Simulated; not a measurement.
## HfO2 monolayer (1T): optical mode 1 Eu to Bu single part against strain, fitted and tested on a withheld row

System: HfO2 monolayer (1T), 1 Hf and 2 O in the cell.

Method: DFT PBE, scalar-relativistic, plane waves, PAW; PAW set soft_1. Settings shared by all rows: cutoff 420 eV, 9×9×1 k-mesh. The width is clamped, so the contraction across the strain that a free sheet shows is left out. These are harmonic frequencies at zero temperature: anharmonic shifts, linewidths and thermal expansion are left out. Spin-orbit coupling is left out, which can matter for the heavy elements here. The starting cell was built on a prototype and not taken from a measurement. Only the zone centre was solved, so an instability at another wavevector cannot show here. In a sheet the LO-TO splitting vanishes at the zone centre, so no such term is missing here.

Optical modes are counted from below at rest and tracked from member to member by their patterns, and modes that stay within 0.3 cm⁻¹ of each other stand once; the cell is clamped and the atoms are relaxed.

Computed values, one withheld:

```
strain (%)  optical mode 1 Eu to Bu single part (cm⁻¹)
        -3                                       291.3
        -2                                       281.4
        -1                                       270.1
         0                                       257.2
         1                                       242.9
         2                                       226.9
         3                                       209.1
         4                                           ?
         5                                       167.0
```

Q: What optical mode 1 Eu to Bu single part should the row at strain = 4 % hold? Fit a suitable law to the other rows.

**Law.** A mode that keeps its pattern shifts smoothly with strain, linearly at first; a cubic holds the slope and its change. In symbols, ω = c0 + c1 x + c2 x² + c3 x³, x in %, with optical mode 1 Eu to Bu single part in cm⁻¹.

**Fit.** Least squares on 8 rows gives c0 = 257.282, c1 = -13.509, c2 = -0.78931 and c3 = -0.023857.

```
strain (%)  computed     fit  computed − fit
        -3     291.3  291.35           -0.05
        -2     281.4  281.33            0.07
        -1     270.1  270.03            0.07
         0     257.2  257.28           -0.08
         1     242.9  242.96           -0.06
         2     226.9  226.92           -0.02
         3     209.1  209.01            0.09
         5     167.0  167.02           -0.02
```

At zero strain the mode shifts by -13.5 cm⁻¹, or -5.25 %, for each percent of strain.

**Prediction.** At strain = 4 % the law predicts 189.09 cm⁻¹. The computed value is 189.4 cm⁻¹, 0.31 above the prediction (0.2 % of it). The row lies between fitted rows, so this is an interpolation. The miss is 4.9 times the rms residual of the fit, 0.06.

Wall times in the study that this comes from, which may hold more runs than are used here (PBE, HfO2, 3 atoms, k-mesh 9×9×1, cutoff 420 eV), all on 4 threads of Arm Neoverse V1, shared host:

| run | runs | wall time |
| --- | --- | --- |
| cell relaxation | 3 | 4.3 to 14 s each |
| DFPT phonons | 9 | 35 to 53 s each |
| relaxation of atoms | 8 | 11 to 14 s each |

[Logs are printed without paths, hosts, clocks, repeated set-up lines and the standing remarks that a program may print on its own settings, such as how far it seeks lower states.]

[Hosts, paths, dates, database ids (printed as entryN), source tags and the programs' standing remarks are cut or masked in the printed files.]
